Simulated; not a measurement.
# Relaxing random alloy of the diamond Si-C (dilute carbon) line, x = 0.0625 (64 atoms), part 2 of 3

Wanted: the relaxed structure of random alloy of the diamond Si-C (dilute carbon) line, x = 0.0625 (64 atoms) and its electronic structure.

Kohn-Sham DFT, PBE, PAW (set soft_2), plane waves.

The cell: 4 C and 60 Si. The host structure and its lattice constant were typed by rule, without a check against the phase diagram.

So far. Step 3 (Cell and atoms relaxed): The relaxation changed the energy by -126 meV/atom, and atoms moved by 0.19 Å r.m.s., 0.47 Å at most.

### Step 4. Distances and neighbours after relaxation

Bonds before and after, by the cutoffs listed below:

| pair | bonds before | bonds after | mean before (Å) | mean after (Å) | spread before (Å) | spread after (Å) |
| --- | --- | --- | --- | --- | --- | --- |
| Si-Si | 113 | 113 | 2.317 | 2.357 | 0.024 | 0.032 |
| Si-C | 3 | 14 | 2.256 | 2.019 | 0.024 | 0.027 |

Density 2.38 g/cm³, 18.93 Å³ an atom.

Pair distribution functions g(r), in bins of 0.2 Å:

| r (Å) | total | Si-Si | Si-C | C-C |
| --- | --- | --- | --- | --- |
| 1.60 | 0.08 | 0.00 | 0.00 | 21.45 |
| 1.80 | 0.00 | 0.00 | 0.00 | 0.00 |
| 2.00 | 0.81 | 0.00 | 6.94 | 0.00 |
| 2.20 | 0.00 | 0.00 | 0.00 | 0.00 |
| 2.40 | 4.79 | 5.46 | 0.00 | 0.00 |
| 2.60 | 0.00 | 0.00 | 0.00 | 0.00 |
| 2.80 | 0.00 | 0.00 | 0.00 | 0.00 |
| 3.00 | 0.00 | 0.00 | 0.00 | 0.00 |
| 3.20 | 0.42 | 0.31 | 1.21 | 0.00 |
| 3.40 | 0.13 | 0.14 | 0.00 | 0.00 |
| 3.60 | 0.82 | 0.67 | 1.82 | 4.85 |
| 3.80 | 4.23 | 4.36 | 3.44 | 0.00 |
| 4.00 | 0.91 | 0.97 | 0.52 | 0.00 |
| 4.20 | 0.98 | 0.87 | 1.83 | 0.00 |
| 4.40 | 2.30 | 2.38 | 1.64 | 3.01 |
| 4.60 | 0.99 | 0.96 | 1.24 | 0.00 |
| 4.80 | 0.24 | 0.27 | 0.00 | 0.00 |
| 5.00 | 0.21 | 0.22 | 0.08 | 0.00 |
| 5.20 | 0.51 | 0.46 | 0.82 | 2.29 |
| 5.40 | 0.97 | 0.99 | 0.89 | 0.00 |
| 5.60 | 0.38 | 0.39 | 0.26 | 1.98 |
| 5.80 | 1.49 | 1.44 | 1.91 | 0.00 |
| 6.00 | 0.75 | 0.79 | 0.45 | 0.00 |
| 6.20 | 0.45 | 0.43 | 0.57 | 0.00 |
| 6.40 | 1.23 | 1.22 | 1.33 | 1.46 |
| 6.60 | 2.27 | 2.28 | 2.21 | 1.35 |
| 6.80 | 1.40 | 1.41 | 1.30 | 2.67 |
| 7.00 | 1.08 | 1.11 | 0.90 | 0.00 |

Bonds by pair of elements; cutoffs follow the first minimum of g(r), held within bounds set by covalent radii, and pairs that aren't listed don't count as bonded:

| pair A-B | cutoff (Å) | bonds | mean length (Å) | spread (Å) | shortest (Å) | B about A | A about B |
| --- | --- | --- | --- | --- | --- | --- | --- |
| Si-Si | 2.77 | 113 | 2.36 | 0.032 | 2.31 | 3.77 | 3.77 |
| Si-C | 2.28 | 14 | 2.02 | 0.027 | 1.98 | 0.233 | 3.5 |
| C-C | 1.85 | 1 | 1.69 | 0 | 1.69 | 0.5 | 0.5 |

How many atoms have how many bonded neighbours:

| element | mean | 4 |
| --- | --- | --- |
| C | 4 | 4 |
| Si | 4 | 60 |

Bond angles, per cent of each kind in bins of 5°:

| angle (°) | Si-Si-Si | C-Si-Si | Si-C-Si |
| --- | --- | --- | --- |
| 90–95 | 0.3 | 0.0 | 0.0 |
| 95–100 | 3.1 | 0.0 | 5.6 |
| 100–105 | 14.4 | 0.0 | 16.7 |
| 105–110 | 48.9 | 5.0 | 55.6 |
| 110–115 | 24.5 | 40.0 | 22.2 |
| 115–120 | 8.8 | 40.0 | 0.0 |
| 120–125 | 0.0 | 15.0 | 0.0 |

Bond angles (no mean is given where the spread exceeds 20°):

| angle | count | mean (°) | spread (°) |
| --- | --- | --- | --- |
| Si-Si-Si | 319 | 108 | 4.5 |
| C-Si-Si | 40 | 116 | 3.4 |
| Si-C-Si | 18 | 107 | 4 |
| C-C-Si | 6 | 115 | 0.5 |
| C-Si-C | 1 | 118 | 0 |

Rings of the network by King's shortest-path rule, up to 12 atoms, one path for each pair of neighbours; H, halogens, alkali and alkaline-earth atoms are left out, and the last column divides by all other atoms, bonded or not:

| ring size (atoms) | rings | per network atom |
| --- | --- | --- |
| 6 | 128 | 2 |

Counting bonds as in the table, all C atoms have 4 and all Si atoms have 4 bonded neighbours. The Si-Si-Si angle averages 108° with a spread of 4°. All rings counted have 6 atoms.

### Step 5. Single point at the relaxed geometry

The electronic structure is read at the final geometry, in a run of its own.

Input file input.yaml:

```yaml
crystal:
  lattice:
    - [10.66018, 0.0075, -0.00049]
    - [0.0075, 10.66022, 0.00049]
    - [-0.00049, 0.00049, 10.65993]
  atoms:
    - { symbol: C, position: [0.00913, 0.99127, 0.00164] }
    - { symbol: Si, position: [0.10953, 0.10387, 0.1102] }
    - { symbol: Si, position: [0.00303, 0.24592, 0.24339] }
    - { symbol: Si, position: [0.12995, 0.3809, 0.368] }
    [... 54 atom lines left out ...]
    - { symbol: Si, position: [0.48757, 0.75077, 0.75169] }
    - { symbol: Si, position: [0.62311, 0.87497, 0.87238] }
    - { symbol: Si, position: [0.74703, 0.49968, 0.74744] }
    - { symbol: Si, position: [0.87826, 0.62508, 0.87121] }
    - { symbol: Si, position: [0.74795, 0.75054, 0.50031] }
    - { symbol: Si, position: [0.87828, 0.87417, 0.62715] }
kpoints:
  mp_grid: { grid: [2, 2, 2] }
hamiltonian:
  xc: pbe
scf:
  occupations: { method: fermi_dirac, width: 0.025 }
output:
  forces: true
  stress: true
  populations: true
  dos:
    method: { smearing: { sigma: 0.08 } }
    de: 0.05
    projected: { site_lists: { C: [C], Si: [Si] } }
  eigenvalues: true
  write_density: true
  write_potential: true
  volumetric_format: npy
```

The run is started by

```
dft run input.yaml --threads 4 --pin off --max-ram 8192MiB --backend cpu --events-out ev --progress --plain --runs-dir out
```

Numbers of over 12 decimals in the logs are rounded to 6 here.

Log:

```text
Warning: the atoms were moved onto the symmetric positions of the space group found under crystal.symmetry.tolerance 1.0e-5 (fractional; no operation is sought that the atoms, as they stand in a round, miss by more than twice it, and no atom is moved by as much as it), and the run uses the moved positions. [...]
[...]
Crystal: 64 atoms, lattice volume = 1211.392 Å³
Basis set: ecut = 420 eV, 23691 PW (Γ), exchange–correlation on 144×144×144 points (8 copies of the dense FFT grid, shifted against one another)
Bands: 192, of which v1, the nominal top of the filled ones, is band 128 counted from 1 (127 counted from 0)
Symmetry: 2 space group operations
[...]
k-points: 6 of 8
[...]
SCF iter   1: F=—  HF=-39145.829053 eV  |F-HF|=—  |Δ(HF+E_count)|=         —  Δρ=2.39e-3  dr2=1.99e-1  ethr=1.77e-3  ⟨swp⟩=6.3  Hψ=5482  notcnv=0  defer=205
[...]
SCF iter   8: F=-39145.806986 eV  HF=-39145.806986 eV  |F-HF|=3.66e-9  |Δ(HF+E_count)|=   3.06e-9  Δρ=1.22e-6  dr2=3.09e-8  ethr=3.91e-11  ⟨swp⟩=19.7  Hψ=10908  notcnv=0
SCF 1 converged in 8 iterations: F = -39145.806986 eV  dr2 = 3.09e-8
[...]
SCF converged after 8 iterations
Free energy (F): -39145.806986 eV
[...]
Internal energy: -39145.806820 eV  (E = F + TS)
E sigma→0 (E₀):  -39145.806903 eV
Entropy (-TS):   -0.000166 eV (-0.003 meV/atom)
Fermi energy:    6.801904 eV
[...]
--- Forces (eV/Å), atoms counted from 1 ---
  atom   1  C      0.00587160    -0.00587160     0.00399935
  atom   2  Si     0.00458275     0.00427255    -0.00711789
  atom   3  Si    -0.00789385    -0.00813273     0.00788437
  atom   4  Si    -0.00386909    -0.00748957    -0.00686550
  atom   5  Si    -0.00665542     0.00086156    -0.00554287
  atom   6  Si     0.00088022     0.01272090    -0.00263391
  atom   7  Si     0.00265764    -0.00317281    -0.00206698
  atom   8  Si    -0.00904443    -0.00850443    -0.00722989
  atom   9  Si    -0.00569623     0.00569623    -0.01247935
  atom  10  Si    -0.00124239     0.00053398    -0.00325508
  atom  11  Si    -0.00006764    -0.00010201     0.00255287
  atom  12  Si     0.00411822    -0.00109120     0.00484049
  atom  13  Si     0.00742749     0.00628911     0.01256031
  atom  14  Si    -0.00327020     0.00160842     0.00203268
[...]
atom  63  Si     0.00959089    -0.00067321     0.00134801
  atom  64  Si    -0.00053398     0.00124239    -0.00325508
  max |Σ_I F_I| component: 1.50e-5 eV/Å
--- Stress (GPa, compression-positive) ---
        0.016057       0.016693       0.012224
        0.016693       0.016057      -0.012224
        0.012224      -0.012224       0.007929
  P = ⅓ Tr σ = 0.0133 GPa (0.133 kbar)
--- Band table (eV; the first three rows and the last of 6) ---
[...]
--- Löwdin populations: 64 sites ---
  site symbol       q [e]
     0      C      4.7657
     1     Si      3.7108
     2     Si      3.9812
[...]
63     Si      3.9669
  spilling = 0.009407 (of n_electrons = 256.000000)
```

Elapsed: 66 s, on 4 threads of Arm Neoverse V1, shared host; peak memory 5.5 GiB.

The program notes that positions were snapped to a detected symmetry.

Numbers from this run:

```
free energy                                      : -39145.8070 eV
free energy per atom                             : -611.6532 eV/atom
SCF cycles                                       : 8
pressure                                         : 0.01335 GPa
r.m.s. force component                           : 0.00775 eV/Å
longest force                                    : 0.03235 eV/Å
Fermi energy                                     : 6.802 eV
gap (highest filled to lowest empty level) : 0.3235 eV
spilling of the projection                       : 0.009407
```

Löwdin charges by element (they lack the spilled electrons, 0.038 e an atom on average):

| element | coordination | atoms | mean charge (e) | spread | least | most |
| --- | --- | --- | --- | --- | --- | --- |
| C | all | 4 | -0.643 | 0.126 | -0.772 | -0.517 |
| Si | all | 60 | 0.083 | 0.112 | -0.01 | 0.507 |

Charge against the make-up of the first shell:

| C neighbours of Si | atoms | mean charge (e) |
| --- | --- | --- |
| 0 | 47 | 0.027 |
| 1 | 12 | 0.269 |
| 2 | 1 | 0.507 |

States in the cell by windows of 1 eV, zero at the Fermi level; the larger projections on atomic orbitals stand beside the total:

| from (eV) | to (eV) | total | Si p | Si s | C p |
| --- | --- | --- | --- | --- | --- |
| -15 | -14 | 2.0 | 0.4 | 0.4 | 0.1 |
| -14 | -13 | 2.1 | 0.5 | 0.8 | 0.0 |
| -13 | -12 | 2.3 | 0.6 | 0.8 | 0.0 |
| -12 | -11 | 8.9 | 1.9 | 6.1 | 0.3 |
| -11 | -10 | 18.4 | 5.3 | 12.4 | 0.4 |
| -10 | -9 | 22.0 | 6.8 | 14.5 | 0.5 |
| -9 | -8 | 10.6 | 3.6 | 6.1 | 0.6 |
| -8 | -7 | 19.1 | 8.9 | 8.3 | 1.5 |
| -7 | -6 | 20.7 | 10.3 | 8.9 | 1.2 |
| -6 | -5 | 11.9 | 6.7 | 3.5 | 1.6 |
| -5 | -4 | 26.4 | 19.6 | 3.3 | 3.1 |
| -4 | -3 | 36.5 | 31.1 | 2.8 | 2.1 |
| -3 | -2 | 39.3 | 35.4 | 1.9 | 1.3 |
| -2 | -1 | 28.3 | 26.1 | 1.0 | 0.7 |
| -1 | 0 | 7.5 | 7.0 | 0.0 | 0.2 |
| 0 | 1 | 9.0 | 4.9 | 2.4 | 0.2 |
| 1 | 2 | 29.1 | 15.7 | 7.2 | 0.9 |
| 2 | 3 | 42.0 | 24.4 | 8.2 | 1.2 |

The levels nearest the highest filled one (over half full), pooled over k-points and spins:

| level less the highest filled one (eV) | occupation |
| --- | --- |
| -0.300 | 2 |
| -0.231 | 2 |
| -0.140 | 2 |
| -0.103 | 2 |
| -0.0749 | 2 |
| 0 | 2.00 |
| 0.324 | 0.003 |
| 0.403 | 0 |
| 0.413 | 0 |
| 0.432 | 0 |
| 0.459 | 0 |
| 0.463 | 0 |

Valence density in the ac plane at fractional y = 0.641, with atoms of Si and C within 0.2 Å of it. It is the smooth field of the valence electrons, not physical close to the nuclei.

Ten steps, logarithmic in the rise over the least value, from '0' (0.0 e/Å³) to '9' (1.6 e/Å³), each cell a mean:
```
443334456666665433333455666655
432112356655665421112356676665
431001356644665320001246664566
532102356666665421001245665676
543223456666665443222345666676
554444455555555555443344555565
555555554433345666655443333444
456666654321235677666543211223
456655664210134666456653100012
456534664311134566567654210012
456666665432234566667654332223
455666666554445555556555544444
444444566777765444334456666655
432222457899875432122456776665
431001357999975421001346664566
532111346899875432101245655666
543223455677665543322345666666
554444555555555655544444555555
555666655433455666666544333444
566666665322345677666653211223
466645664311234566446653200013
466645654211124566566654210013
456666654322334556666654332223
455555555544444445555555544444
```
Columns run along a (10.7 Å), rows up along c (10.7 Å). Atoms in or near the plane, at fractional coordinates: Si at (0.15, 0.11), C at (0.36, 0.39), Si at (0.15, 0.60), Si at (0.35, 0.89), Si at (0.62, 0.13), Si at (0.88, 0.37), Si at (0.61, 0.62), Si at (0.88, 0.87).

Electrostatic potential energy in the ac plane at fractional y = 0.641, with atoms of Si and C within 0.2 Å of it. With pseudopotentials it is smooth inside the atoms' cores, unlike the true potential.

Ten even steps from '_' (-50 eV) to '@' (10 eV), each cell a mean:
```
@@@@@@@@@@@@@@@@%%##****%%@@@@@@@@@@@@@@@@@@@@@@@@%%%%%%@@@@
@@@@@@@@@@@@@@@@##--__..==%%@@@@@@@@@@@@@@@@@@@@%%++--==##@@
@@@@@@@@@@@@@@@@**..____--##@@@@@@@@@@@@@@@@@@%%**..____==%%
@@@@@@@@@@@@@@@@##==::::**%%@@@@@@@@@@@@@@@@@@%%**..__..++%%
@@@@@@@@@@@@@@@@@@%%%%%%%%@@@@@@@@@@@@@@@@@@@@@@%%**++**%%@@
@@@@@@@@@@@@@@@@@@@@@@@@@@@@@@@@@@@@@@@@@@@@@@@@@@@@@@@@@@@@
@@@@@@@@@@@@@@@@@@@@@@@@@@@@@@@@@@%%%%%%@@@@@@@@@@@@@@@@@@@@
@@@@%%##****%%@@@@@@@@@@@@@@@@@@%%++--==##%%@@@@@@@@@@@@@@@@
@@@@**::__..==%%@@@@@@@@@@@@@@@@**..____==%%@@@@@@@@@@@@@@@@
@@%%**..____--##@@@@@@@@@@@@@@@@**::__..++%%@@@@@@@@@@@@@@@@
@@@@##==::--**%%@@@@@@@@@@@@@@@@%%##++**%%@@@@@@@@@@@@@@@@@@
@@@@@@%%##%%%%@@@@@@@@@@@@@@@@@@@@@@@@@@@@@@@@@@@@@@@@@@@@@@
@@@@@@@@@@@@@@@@@@@@%%%%@@@@@@@@@@@@@@@@@@@@@@@@@@%%%%%%@@@@
@@@@@@@@@@@@@@@@@@**::::**@@@@@@@@@@@@@@@@@@@@@@%%++--==##@@
@@@@@@@@@@@@@@@@%%==____==%%@@@@@@@@@@@@@@@@@@%%**..____==%%
@@@@@@@@@@@@@@@@@@##--==##@@@@@@@@@@@@@@@@@@@@%%**..__..++%%
@@@@@@@@@@@@@@@@@@@@@@@@@@%%%%%%@@@@@@@@@@@@@@@@%%**++**%%@@
@@@@@@@@@@@@@@@@@@@@@@@@@@%%%%%%@@@@@@@@@@@@@@@@@@@@@@@@@@@@
@@@@@@@@%%%%@@@@@@@@@@@@@@%%%%@@%%%%####%%@@@@@@@@@@@@@@@@@@
@@@@%%**==++##@@@@@@@@@@@@@@@@@@##==..::++%%@@@@@@@@@@@@@@@@
@@%%**..____==%%@@@@@@@@@@@@@@@@**..____--##@@@@@@@@@@@@@@@@
@@%%**..____==%%@@@@@@@@@@@@@@@@##--....++%%@@@@@@@@@@@@@@@@
@@@@%%++--==##%%@@@@@@@@@@@@@@@@@@##**##%%@@@@@@@@@@@@@@@@@@
@@@@@@%%%%%%@@@@@@@@@@@@@@@@@@@@@@@@@@@@@@@@@@@@@@@@@@@@@@@@
```
Columns run along a (10.7 Å; values clipped at the 3rd and 97th percentile), rows up along c (10.7 Å). Atoms in or near the plane, at fractional coordinates: Si at (0.15, 0.11), C at (0.36, 0.39), Si at (0.15, 0.60), Si at (0.35, 0.89), Si at (0.62, 0.13), Si at (0.88, 0.37), Si at (0.61, 0.62), Si at (0.88, 0.87).

Mean Löwdin charges: C -0.64, Si +0.08 e (they miss 0.94 % of the electrons, so they add up to more than the cell's charge). The charge on Si changes by +0.241 e for each C neighbour that takes the place of another kind, on average. Within 0.4 eV of the Fermi level the largest share is Si p (72 % of the projected weight).

Local excerpt of 11 atoms (numbers count through the whole input) about Si28, whose charge lies farthest from its element's mean; x, y, z are measured from there.

| atom | x | y | z | distance (Å) | bonds | Löwdin charge (e) |
| --- | --- | --- | --- | --- | --- | --- |
| Si28 | 0.00 | 0.00 | 0.00 | 0.00 | 4 | 0.51 |
| C23 | 1.23 | -1.23 | 1.06 | 2.04 | 4 | -0.77 |
| C1 | -1.25 | 1.25 | 1.05 | 2.05 | 4 | -0.77 |
| Si27 | -1.20 | -1.29 | -1.63 | 2.40 | 4 | 0.00 |
| Si13 | 1.29 | 1.20 | -1.63 | 2.40 | 4 | 0.00 |
| Si56 | -2.45 | 0.18 | 2.21 | 3.30 | 4 | 0.29 |
| Si2 | -0.18 | 2.45 | 2.21 | 3.30 | 4 | 0.29 |
| Si18 | 0.21 | -2.44 | 2.24 | 3.32 | 4 | 0.28 |
| Si24 | 2.44 | -0.21 | 2.24 | 3.32 | 4 | 0.28 |
| Si30 | 2.40 | -2.40 | -0.10 | 3.40 | 4 | 0.28 |
| Si46 | -2.43 | 2.43 | -0.09 | 3.43 | 4 | 0.29 |

The column of bonds counts only the pairs Si-Si within 2.77 Å, Si-C within 2.28 Å, C-C within 1.85 Å; other neighbours, such as metal atoms beside each other in a compound, aren't counted, and periodic images can show an atom twice.

### Step 6. Coarser k-mesh (Γ alone)

 Besides, the k-mesh goes from 2×2×2 to 1×1×1.

Edit input.yaml of step 5 so:

```diff
@@ -8,3 +8,3 @@
 kpoints:
-  mp_grid: { grid: [2, 2, 2] }
+  mp_grid: { grid: [1, 1, 1] }
 hamiltonian:
@@ -22,4 +22 @@
   eigenvalues: true
-  write_density: true
-  write_potential: true
-  volumetric_format: npy
```

Log:

```text
[...]
Crystal: 64 atoms, lattice volume = 1211.392 Å³
Basis set: ecut = 420 eV, 23691 PW (Γ), exchange–correlation on 144×144×144 points (8 copies of the dense FFT grid, shifted against one another)
Bands: 192, of which v1, the nominal top of the filled ones, is band 128 counted from 1 (127 counted from 0)
Symmetry: 2 space group operations
[...]
k-points: 1
[...]
SCF iter   1: F=—  HF=-39139.141828 eV  |F-HF|=—  |Δ(HF+E_count)|=         —  Δρ=3.27e-3  dr2=2.35e-1  ethr=1.77e-3  ⟨swp⟩=7.0  Hψ=961  notcnv=0  defer=21
[...]
SCF iter   7: F=—  HF=-39139.096175 eV  |F-HF|=—  |Δ(HF+E_count)|=   9.05e-7  Δρ=6.74e-6  dr2=7.74e-7  ethr=3.95e-9  ⟨swp⟩=2.0  Hψ=273  notcnv=0  defer=47
SCF iter   8: F=-39139.096175 eV  HF=-39139.096175 eV  |F-HF|=3.14e-8  |Δ(HF+E_count)|=   4.86e-7  Δρ=1.67e-6  dr2=5.04e-8  ethr=3.91e-11  ⟨swp⟩=20.0  Hψ=1320  notcnv=0
SCF 1 converged in 8 iterations: F = -39139.096175 eV  dr2 = 5.04e-8
[...]
SCF converged after 8 iterations
Free energy (F): -39139.096175 eV
[...]
Internal energy: -39139.095683 eV  (E = F + TS)
E sigma→0 (E₀):  -39139.095929 eV
Entropy (-TS):   -0.000492 eV (-0.008 meV/atom)
Fermi energy:    6.810956 eV
[...]
Σ components = -39139.096175   (vs F -39139.096175, Δ=0.00e0)
--- Forces (eV/Å), atoms counted from 1 ---
  atom   1  C      0.01251087    -0.01251087     0.03933617
  atom   2  Si     0.01558927     0.00204199    -0.00471623
  atom   3  Si    -0.03382098    -0.02014353    -0.00456545
  atom   4  Si    -0.00421213     0.03031232     0.01925971
[...]
atom  64  Si     0.01119561    -0.00547408    -0.01617878
  max |Σ_I F_I| component: 5.38e-6 eV/Å
--- Stress (GPa, compression-positive) ---
        0.821754      -0.009997      -0.023066
       -0.009997       0.821754       0.023066
       -0.023066       0.023066       0.845314
  P = ⅓ Tr σ = 0.8296 GPa (8.296 kbar)
--- Band table (eV) ---
[...]
--- Löwdin populations: 64 sites ---
  site symbol       q [e]
     0      C      4.7780
     1     Si      3.7062
     2     Si      3.9812
[...]
63     Si      3.9639
  spilling = 0.009158 (of n_electrons = 256.000000)
```

The job ended after 9.1 s (4 threads; peak memory 1 GiB).

Geometry and reference: those of the single point at the relaxed geometry.

Forces differ from those of the single point at the relaxed geometry by 22 meV/Å r.m.s.; the energy by +105 meV/atom, the pressure by +0.82 GPa and the gap by +0.061 eV.

[end of part 2 of 3]

[Logs are printed without paths, hosts, clocks, repeated set-up lines and the standing remarks that a program may print on its own settings, such as how far it seeks lower states.]

[Hosts, paths, dates, database ids (printed as entryN), source tags and the programs' standing remarks are cut or masked in the printed files.]
